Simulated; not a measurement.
# Changed inputs in constrained RPA: WO2 (1T sheet)

Wanted: the sensitivity and cost of U and J for WO2 (1T sheet).

Program: an electronic-structure code. Level of theory: constrained RPA on LDA, plane waves, PAW. Results are calculated unless marked as measured.

In doubt: RPA on norm-conserving files with a d shell is listed as unsure (step 7), so the values of those runs are not to be relied on.

### 1. Starting point

The cell holds 3 atoms: 1 W and 2 O. Cell: a = 2.865 Å, b = 2.865 Å, c = 28.793 Å, α = 90.0°, β = 90.0°, γ = 120.0°. Vacuum lies along c.

The structure was relaxed with LDA. The structure was generated from a model, not taken from a measurement. The runs that relaxed it are not among those shown. The program's search for lower electronic states was switched off, so nothing shows that the state found is the lowest. Spin-orbit coupling is left out unless a step names it. The default PAW set here is soft_2. Its files were made with PBE. The Coulomb interaction is cut off across the vacuum.

### 2. Base: W t2g, bands v1 to c2, 6×6×1 mesh, medium accuracy

Constrained RPA screens the interaction with every transition except those inside the target bands, which a later many-body model would treat itself.

input.yaml

```yaml
crystal:
  lattice:
    - [0.0, 2.02580621, 2.02580621]
    - [2.02580621, -2.02580621, 0.0]
    - [16.6235821, 16.6235821, -16.6235821]
  atoms:
    - { symbol: W, position: [0.0, 0.0, 0.3211981356] }
    - { symbol: O, position: [0.3333333333, 0.6666666667, 0.3618965553] }
    - { symbol: O, position: [0.6666666667, 0.3333333333, 0.2804997158] }
  periodic: [true, true, false]
kpoints:
  mp_grid: { grid: [12, 12, 1] }
hamiltonian:
  xc: lda
scf:
  occupations: { method: gaussian, width: 0.08 }
  n_extra_bands: 19
  max_iter: 150
  lower_state_search: "off"
output:
  crpa:
    kmesh: [6, 6, 1]
    target_bands: [v1, c2]
    projections: [{ species: W, l: d, shell: 5, orbitals: [dxz, dyz, dxy] }]
  local_orbitals:
    kmesh: [12, 12, 1]
    orbitals: [{ species: W, l: d, shell: 5, orbitals: [dxz, dyz, dxy] }]
    window: { bands: [v1, c2] }
    seedname: lo
```

Started as:

```console
$ dft run input.yaml --threads 4 --pin off --max-ram 14745MiB --backend cpu --events-out ev --progress --plain --runs-dir out
```

Numbers of over 12 decimals in the logs are rounded to 6 here.

What it wrote:

```text
scf.n_extra_bands = 19 over 13 filled bands (N_el = 26.0): the run solves 32 bands
Engine: dft, aarch64-unknown-linux-gnu
Pseudopotentials: kind: paw
Pseudopotential: W, paw, valence charge 14, recommended cutoff 420 eV (normal), W.paw
Pseudopotential: O, paw, valence charge 6, recommended cutoff 420 eV (normal), O.paw
Functional definition: SPW92
  exchange = slater_x
  correlation = pw_c
Crystal: 3 atoms, lattice volume = 204.664 Å³
Basis set: ecut = 420 eV, 4021 PW (Γ)
Bands: 32, of which v1, the nominal top of the filled ones, is band 13 counted from 1 (12 counted from 0)
Symmetry: 12 space group operations
Space group: P-3m1 (ITA 164), of the structure as read, at distance tolerance 5.9e-5 Å
k-points: 19 of 144
Non-local potential: W, projectors of the file, l = 0: 3, l = 1: 2, l = 2: 2, l = 3: 1
Non-local potential: O, projectors of the file, l = 0: 2, l = 1: 2, l = 2: 1
PAW form: soft (Blöchl's): semilocal exchange-correlation on the pseudo side does not see the compensation charge
PAW frozen core: W, regenerated for the run's functional, and the local potential with it (the file was generated under x = pbe(κ = 0.804, μ = 0.219515), c = pbe(β = 0.066725))
PAW frozen core: O, regenerated for the run's functional, and the local potential with it (the file was generated under x = pbe(κ = 0.804, μ = 0.219515), c = pbe(β = 0.066725))
PAW one-centre angular grid: W, 590 points (default); XC on 64 Gauss nodes
PAW one-centre angular grid: O, 110 points (default); XC on 64 Gauss nodes
Initial density: superposition of atomic densities (neutral atoms: chi_scale 0, normalization atom), corrected by the library's trained network
Initial wavefunctions: pseudopotential atomic-orbital guess
Functional: x = slater, c = lda
SCF iter   1: F=—  HF=-11240.163049 eV  |F-HF|=—  |Δ(HF+E_count)|=         —  Δρ=9.88e-3  dr2=2.02e-1  ethr=1.77e-3  ⟨swp⟩=11.9  Hψ=5008  notcnv=0  defer=151
preconditioner: auto → LDOS  [insulator: Δε(μ)=0.100 eV  Ē_g=18.442 eV  σ=0.080 eV  W_gap=0.62  n_scr=16 (ndim 8)  ℏωp=11.0 eV  f_vac=0.814  D(μ)=1.35/eV (n_scr^D=10)  ε∞_Penn≈1.4  β→1.0]
SCF iter   2: F=—  HF=-11240.128088 eV  |F-HF|=—  |Δ(HF+E_count)|=   3.50e-2  Δρ=5.02e-3  dr2=2.33e-2  ethr=7.79e-4  ⟨swp⟩=3.9  Hψ=1188  notcnv=0  defer=268
SCF iter   3: F=—  HF=-11240.125114 eV  |F-HF|=—  |Δ(HF+E_count)|=   2.97e-3  Δρ=1.35e-3  dr2=3.49e-3  ethr=8.98e-5  ⟨swp⟩=3.2  Hψ=782  notcnv=0  defer=268
SCF iter   4: F=—  HF=-11240.125009 eV  |F-HF|=—  |Δ(HF+E_count)|=   1.05e-4  Δρ=3.20e-4  dr2=2.32e-4  ethr=1.34e-5  ⟨swp⟩=3.3  Hψ=707  notcnv=0  defer=268
SCF iter   5: F=—  HF=-11240.125033 eV  |F-HF|=—  |Δ(HF+E_count)|=   2.37e-5  Δρ=4.15e-5  dr2=3.13e-6  ethr=8.93e-7  ⟨swp⟩=3.6  Hψ=706  notcnv=0  defer=268
SCF iter   6: F=-11240.125039 eV  HF=-11240.125039 eV  |F-HF|=2.15e-7  |Δ(HF+E_count)|=   6.36e-6  Δρ=6.40e-6  dr2=4.72e-8  ethr=3.85e-10  ⟨swp⟩=21.9  Hψ=7685  notcnv=0
SCF 1 converged in 6 iterations: F = -11240.125039 eV  dr2 = 4.72e-8
[...]
NSCF: frozen V_eff on 22 k-points
NSCF: frozen V_eff on 7 k-points
[...]
cRPA screening: q 1/36
cRPA screening: q 2/36
cRPA screening: q 8/36 (q-point 3)
cRPA screening: q 14/36 (q-point 4)
cRPA screening: q 17/36 (q-point 8)
cRPA screening: q 23/36 (q-point 9)
cRPA screening: q 35/36 (q-point 15)
SCF converged after 6 iterations
Free energy (F): -11240.125039 eV
Harris-Foulkes:  -11240.125039 eV  (|F-HF|=2.15e-7)
Internal energy: -11240.119530 eV  (E = F + TS)
E sigma→0 (E₀):  -11240.122285 eV
Entropy (-TS):   -0.005509 eV (-1.836 meV/atom)
Fermi energy:    -6.135394 eV
--- Per-component energies (eV) ---
  E_band       = -703.408772
  E_kinetic    = 800.974413
  E_local      = -54150.972958  (includes V_loc(G=0)·N_el)
  E_nonlocal   = 105.489342
  E_hartree    = 26584.461190
  E_xc         = -409.472524
  E_vxc        = -424.586868  (∫ρ·V_xc dr)
  E_paw        = -8603.454408  (= ΣΔE_a)
  E_vpaw       = -203.231359  (= ΣTr[D̂ρ^β])
  E_aug_tail   = 0.004869  (compensation charges beyond the density's cutoff)
  E_ewald      = 24432.373550
  E_core_change = 0.476996  (= ΣΔE_core)
  E_smearing   = -0.005509  (= −TS)
  E_closure    = -0.000000  (closes the sum)
  Σ components = -11240.125039   (vs F -11240.125039, Δ=0.00e0)
--- Band table (eV; the first three rows and the last of 19) ---
  k-point 0: bands = [... 9 lower, -10.6369, -9.7560, -9.7560, -6.6640, -6.6640, -5.3871, -2.4911, -1.4824, ... 15 higher]
  k-point 1: bands = [... 9 lower, -10.4308, -10.2584, -9.9573, -6.6861, -6.4078, -5.3558, -2.1571, -1.7453, ... 15 higher]
  k-point 2: bands = [... 9 lower, -11.4010, -10.3441, -10.0514, -6.8692, -5.8253, -5.1964, -2.2259, -1.2685, ... 15 higher]
  k-point 18: bands = [... 9 lower, -11.6507, -11.6507, -10.8316, -5.3461, -5.1433, -5.1433, -0.4449, -0.4449, ... 15 higher]
  the weakly bound empty levels are not read free of the cell's end (no_gap_told)
--- cRPA (band scheme, projected local orbitals): target bands 13..15 (1-based), 3 Wannier function(s), 6×6×1 mesh, 30 bands' worth read of 35 solved, ecut_chi 136.0 eV, v(q+G=0) probe_charge, pair densities all_electron ---
  χ-basis size per q: N_G = 729..750
  window electrons = 2.0000, filled by tetrahedron_uncorrected; constrained ε̄⁻¹(q = 0, 0) head = 0.722193; min gauge Gram eig = 0.5087
  Kanamori averages over each shell's own Wannier functions (sites counted from 0, functions from 1):
    Site 0, 5D, 3 of 5 d orbitals (Wannier functions 1, 2, 3; wannier90's mr 2, 3, 5):
      screened: U = 4.1031 eV, U' = 3.5043 eV, J = 0.2802 eV
      screened, to within: U = 1.2e-2 eV, U' = 1.2e-2 eV, J = 5.5e-4 eV
      bare: V = 11.0247 eV, V' = 10.1118 eV, J = 0.3904 eV
  Hermiticity witness max|P − P†| over intra, direct and exchange elements: 6.22e-15 eV (screened), 2.97e-17 eV (bare)
  Reality witness max|Im| over intra, direct and exchange elements: 2.72e-17 eV (screened), 8.41e-17 eV (bare)
```

Elapsed: 42 s, on 4 threads of Arm Neoverse V2, shared host; peak memory 1.3 GiB; 2.6 min of CPU time.

This step gave:

| Property | Result |
| --- | --- |
| U | 4.103 eV |
| U prime (inter-orbital) | 3.504 eV |
| J | 0.2802 eV |
| bare V | 11.02 eV |
| bare J | 0.3904 eV |
| stated bound on U | 0.01186 eV |
| U over bare V | 0.3722 |
| electrons in the window | 2.000 |
| head of the constrained inverse dielectric matrix | 0.7222 |
| least eigenvalue of the projection's overlap | 0.5087 |
| target functions | 3 |
| bands in the sums | 30 |
| r.m.s. miss of the model bands | 8.31e-4 eV |
| width of the target bands | 4.376 eV |
| weight of the projected orbitals in the window | 0.7407 |

On the W t2g shell, screening brings the on-site interaction from 11.0 eV down to U = 4.10 eV.

### 3. Changed: 9×9×1 mesh

Changes to input.yaml since step 2:

```diff
@@ -21,9 +21,4 @@
   crpa:
-    kmesh: [6, 6, 1]
+    kmesh: [9, 9, 1]
     target_bands: [v1, c2]
     projections: [{ species: W, l: d, shell: 5, orbitals: [dxz, dyz, dxy] }]
-  local_orbitals:
-    kmesh: [12, 12, 1]
-    orbitals: [{ species: W, l: d, shell: 5, orbitals: [dxz, dyz, dxy] }]
-    window: { bands: [v1, c2] }
-    seedname: lo
```

What it wrote:

```text
[...]
Crystal: 3 atoms, lattice volume = 204.664 Å³
Basis set: ecut = 420 eV, 4021 PW (Γ)
Bands: 32, of which v1, the nominal top of the filled ones, is band 13 counted from 1 (12 counted from 0)
[... 1 set-up line as in the run before ...]
[...]
k-points: 19 of 144
[...]
SCF iter   1: F=—  HF=-11240.163049 eV  |F-HF|=—  |Δ(HF+E_count)|=         —  Δρ=9.88e-3  dr2=2.02e-1  ethr=1.77e-3  ⟨swp⟩=11.9  Hψ=5008  notcnv=0  defer=151
[...]
SCF iter   6: F=-11240.125039 eV  HF=-11240.125039 eV  |F-HF|=2.15e-7  |Δ(HF+E_count)|=   6.36e-6  Δρ=6.40e-6  dr2=4.72e-8  ethr=3.85e-10  ⟨swp⟩=21.9  Hψ=7685  notcnv=0
SCF 1 converged in 6 iterations: F = -11240.125039 eV  dr2 = 4.72e-8
[...]
NSCF: frozen V_eff on 12 k-points
[...]
cRPA screening: q 1/81
cRPA screening: q 2/81
cRPA screening: q 8/81 (q-point 3)
cRPA screening: q 14/81 (q-point 4)
cRPA screening: q 20/81 (q-point 5)
[...]
E sigma→0 (E₀):  -11240.122285 eV
Entropy (-TS):   -0.005509 eV (-1.836 meV/atom)
Fermi energy:    -6.135394 eV
[...]
--- Band table (eV; the first three rows and the last of 19) ---
  k-point 0: bands = [... 9 lower, -10.6369, -9.7560, -9.7560, -6.6640, -6.6640, -5.3871, -2.4911, -1.4824, ... 15 higher]
  k-point 1: bands = [... 9 lower, -10.4308, -10.2584, -9.9573, -6.6861, -6.4078, -5.3558, -2.1571, -1.7453, ... 15 higher]
  k-point 2: bands = [... 9 lower, -11.4010, -10.3441, -10.0514, -6.8692, -5.8253, -5.1964, -2.2259, -1.2685, ... 15 higher]
  k-point 18: bands = [... 9 lower, -11.6507, -11.6507, -10.8316, -5.3461, -5.1433, -5.1433, -0.4449, -0.4449, ... 15 higher]
  the weakly bound empty levels are not read free of the cell's end (no_gap_told)
[...]
χ-basis size per q: N_G = 729..751
[...]
Site 0, 5D, 3 of 5 d orbitals (Wannier functions 1, 2, 3; wannier90's mr 2, 3, 5):
      screened: U = 4.0995 eV, U' = 3.5015 eV, J = 0.2796 eV
      screened, to within: U = 1.3e-2 eV, U' = 1.3e-2 eV, J = 5.4e-4 eV
      bare: V = 10.9903 eV, V' = 10.0784 eV, J = 0.3896 eV
[...]
[key lines of the parts left out:]
SCF converged after 6 iterations
Free energy (F): -11240.125039 eV
```

It took 1.8 min on 4 threads; peak memory 1.5 GiB; 6.7 min of CPU time.

Numbers from this step:

```
U                                                 : 4.099 eV
U prime (inter-orbital)                           : 3.501 eV
J                                                 : 0.2796 eV
bare V                                            : 10.99 eV
bare J                                            : 0.3896 eV
stated bound on U                                 : 0.01202 eV
U over bare V                                     : 0.3730
electrons in the window                           : 2.000
head of the constrained inverse dielectric matrix : 0.7380
least eigenvalue of the projection's overlap      : 0.5065
target functions                                  : 3
bands in the sums                                 : 30
width of the target bands                         : 4.376 eV
weight of the projected orbitals in the window    : 0.7407
```

On the W t2g shell, screening brings the on-site interaction from 11.0 eV down to U = 4.10 eV.

### 4. Changed: accuracy high

Changes to input.yaml since step 3:

```diff
@@ -21,4 +21,5 @@
   crpa:
-    kmesh: [9, 9, 1]
+    kmesh: [6, 6, 1]
     target_bands: [v1, c2]
     projections: [{ species: W, l: d, shell: 5, orbitals: [dxz, dyz, dxy] }]
+    accuracy: high
```

What it wrote:

```text
[...]
Crystal: 3 atoms, lattice volume = 204.664 Å³
Basis set: ecut = 420 eV, 4021 PW (Γ)
Bands: 32, of which v1, the nominal top of the filled ones, is band 13 counted from 1 (12 counted from 0)
[... 1 set-up line as in the run before ...]
[...]
k-points: 19 of 144
[...]
the weakly bound empty levels are not read free of the cell's end (no_gap_told)
[...]
χ-basis size per q: N_G = 729..750
[...]
Site 0, 5D, 3 of 5 d orbitals (Wannier functions 1, 2, 3; wannier90's mr 2, 3, 5):
      screened: U = 4.1046 eV, U' = 3.5056 eV, J = 0.2803 eV
      screened, to within: U = 8.3e-4 eV, U' = 8.3e-4 eV, J = 4.1e-5 eV
      bare: V = 11.0247 eV, V' = 10.1118 eV, J = 0.3904 eV
[...]
[key lines of the parts left out:]
SCF converged after 6 iterations
Free energy (F): -11240.125039 eV
Fermi energy:    -6.135394 eV
```

The job ended after 59 s (4 threads; peak memory 1.4 GiB).

This step gave:

```
U                                                 : 4.105 eV
U prime (inter-orbital)                           : 3.506 eV
J                                                 : 0.2803 eV
bare V                                            : 11.02 eV
bare J                                            : 0.3904 eV
stated bound on U                                 : 8.25e-4 eV
U over bare V                                     : 0.3723
electrons in the window                           : 2.000
head of the constrained inverse dielectric matrix : 0.7222
least eigenvalue of the projection's overlap      : 0.5087
target functions                                  : 3
bands in the sums                                 : 30
width of the target bands                         : 4.376 eV
weight of the projected orbitals in the window    : 0.7407
```

On the W t2g shell, screening brings the on-site interaction from 11.0 eV down to U = 4.10 eV.

### 5. Changed: sums over states

Changes to input.yaml since step 4:

```diff
@@ -24,2 +24,4 @@
     projections: [{ species: W, l: d, shell: 5, orbitals: [dxz, dyz, dxy] }]
-    accuracy: high
+    accuracy: sum_over_states
+    n_empty_bands: 13
+    ecut_chi: 136
```

What it wrote:

```text
[...]
Crystal: 3 atoms, lattice volume = 204.664 Å³
Basis set: ecut = 420 eV, 4021 PW (Γ)
Bands: 32, of which v1, the nominal top of the filled ones, is band 13 counted from 1 (12 counted from 0)
[... 1 set-up line as in the run before ...]
[...]
k-points: 19 of 144
[...]
χ-basis size per q: N_G = 729..750
[...]
U and J over all bands: no bound (output.crpa.accuracy: sum_over_states); those below are of the sums over the bands read on the sphere of ecut_chi, with what the atoms add
[...]
Site 0, 5D, 3 of 5 d orbitals (Wannier functions 1, 2, 3; wannier90's mr 2, 3, 5):
      screened: U = 4.4375 eV, U' = 3.7575 eV, J = 0.3159 eV
      bare: V = 11.0247 eV, V' = 10.1118 eV, J = 0.3904 eV
[...]
[key lines of the parts left out:]
SCF converged after 6 iterations
Free energy (F): -11240.125039 eV
Fermi energy:    -6.135394 eV
```

Run time: 6.4 s. Hardware: 4 threads; peak memory 0.53 GiB; 22 s of CPU time.

This variant gives U = 4.44 eV against 4.10 eV. It is a finite sum over empty states with no bound on its error and stays out of the table below.

### 6. Changed: sums without a band count

Changes to input.yaml since step 5:

```diff
@@ -25,3 +25 @@
     accuracy: sum_over_states
-    n_empty_bands: 13
-    ecut_chi: 136
```

What it wrote:

```text
Error: 2 input errors — fix all and re-run
  1. invalid value for `output.crpa.n_empty_bands`: is left out, and the sums over bands alone (accuracy: sum_over_states under output.crpa) have no default for it, since their result follows it; type one, or take accuracy: low, medium or high under output.crpa
  2. invalid value for `output.crpa.ecut_chi`: is left out, and the sums over bands alone (accuracy: sum_over_states under output.crpa) have no default for it, since their result follows it; type one, or take accuracy: low, medium or high under output.crpa
```

Run time: 0.13 s. Hardware: 4 threads; peak memory 0.078 GiB.

The program refused the input before any cycle.

The program's message: “Error: 2 input errors — fix all and re-run”

The fault put into this input: sums without a band count.

### 7. Changed: potentials

This step: constrained RPA on LDA, plane waves, norm-conserving pseudopotentials.

Changes to input.yaml since step 6:

```diff
@@ -14,2 +14,3 @@
   xc: lda
+  pseudopotentials: { kind: nc }
 scf:
@@ -24,2 +25 @@
     projections: [{ species: W, l: d, shell: 5, orbitals: [dxz, dyz, dxy] }]
-    accuracy: sum_over_states
```

What it wrote:

```text
[...]
Crystal: 3 atoms, lattice volume = 204.664 Å³
Basis set: ecut = 1142.878222 eV, 17901 PW (Γ)
Bands: 32, of which v1, the nominal top of the filled ones, is band 13 counted from 1 (12 counted from 0)
[... 1 set-up line as in the run before ...]
[...]
k-points: 19 of 144
[...]
the weakly bound empty levels are not read free of the cell's end (no_gap_told)
[...]
χ-basis size per q: N_G = 729..750
[...]
Site 0, 5D, 3 of 5 d orbitals (Wannier functions 1, 2, 3; wannier90's mr 2, 3, 5):
      screened: U = 4.1112 eV, U' = 3.5126 eV, J = 0.2806 eV
      screened, to within: U = 9.3e-3 eV, U' = 9.3e-3 eV, J = 4.5e-4 eV
      bare: V = 11.0314 eV, V' = 10.1187 eV, J = 0.3912 eV
[...]
[key lines of the parts left out:]
SCF converged after 8 iterations
Free energy (F): -2964.919025 eV
Fermi energy:    -6.165436 eV
```

The job ended after 2.8 min (4 threads; peak memory 4 GiB).

Numbers from this step:

```
U                                                 : 4.111 eV
U prime (inter-orbital)                           : 3.513 eV
J                                                 : 0.2806 eV
bare V                                            : 11.03 eV
bare J                                            : 0.3912 eV
stated bound on U                                 : 0.009218 eV
U over bare V                                     : 0.3727
electrons in the window                           : 2.000
head of the constrained inverse dielectric matrix : 0.7227
least eigenvalue of the projection's overlap      : 0.5112
target functions                                  : 3
bands in the sums                                 : 30
width of the target bands                         : 4.373 eV
weight of the projected orbitals in the window    : 0.7422
```

On the W t2g shell, screening brings the on-site interaction from 11.0 eV down to U = 4.11 eV.

### 8. Side by side

Times are wall times on 4 threads of Arm Neoverse V2, shared host, good to a factor of about two.

```csv
run,bare V (eV),U (eV),J (eV),bound on U (eV),width (eV),time
target window,11.02,4.103,0.280,0.0119,4.38,42 s
9×9×1 mesh,10.99,4.099,0.280,0.0120,4.38,1.8 min
accuracy high,11.02,4.105,0.280,0.0008,4.38,59 s
potentials,11.03,4.111,0.281,0.0092,4.37,2.8 min
```

### 9. Results

| Item | Value |
| --- | --- |
| target window | U 4.10 eV, J 0.28 eV |
| 9×9×1 mesh | U 4.10 eV, J 0.28 eV |
| accuracy high | U 4.10 eV, J 0.28 eV |
| potentials | U 4.11 eV, J 0.28 eV |

9×9×1 mesh moves U by −0.004 eV (within the solver's bounds, for the mean over orbitals) at 2.5 times the time. Accuracy high moves U by +0.002 eV (within the solver's bounds, for the mean over orbitals). Potentials moves U by +0.01 eV (within the solver's bounds, for the mean over orbitals) at 4.1 times the time. The printed bound covers the solver alone, not the mesh. The parent state is non-magnetic and the interaction static (zero frequency); U depends on the window and the orbitals, so it belongs to this model alone. Spin-orbit coupling, which is strong for atoms this heavy, is left out.

[Paths, hosts, dates, memory and timing lines, banners, echoed tables and standing remarks are left out of the program output.]

[Logs are printed without paths, hosts, clocks, repeated set-up lines and the standing remarks that a program may print on its own settings, such as how far it seeks lower states.]

[Runs of the session that timed out or met a known fault of the program may be left out.]

[Hosts, paths, dates, database ids (printed as entryN), source tags and the programs' standing remarks are cut or masked in the printed files.]
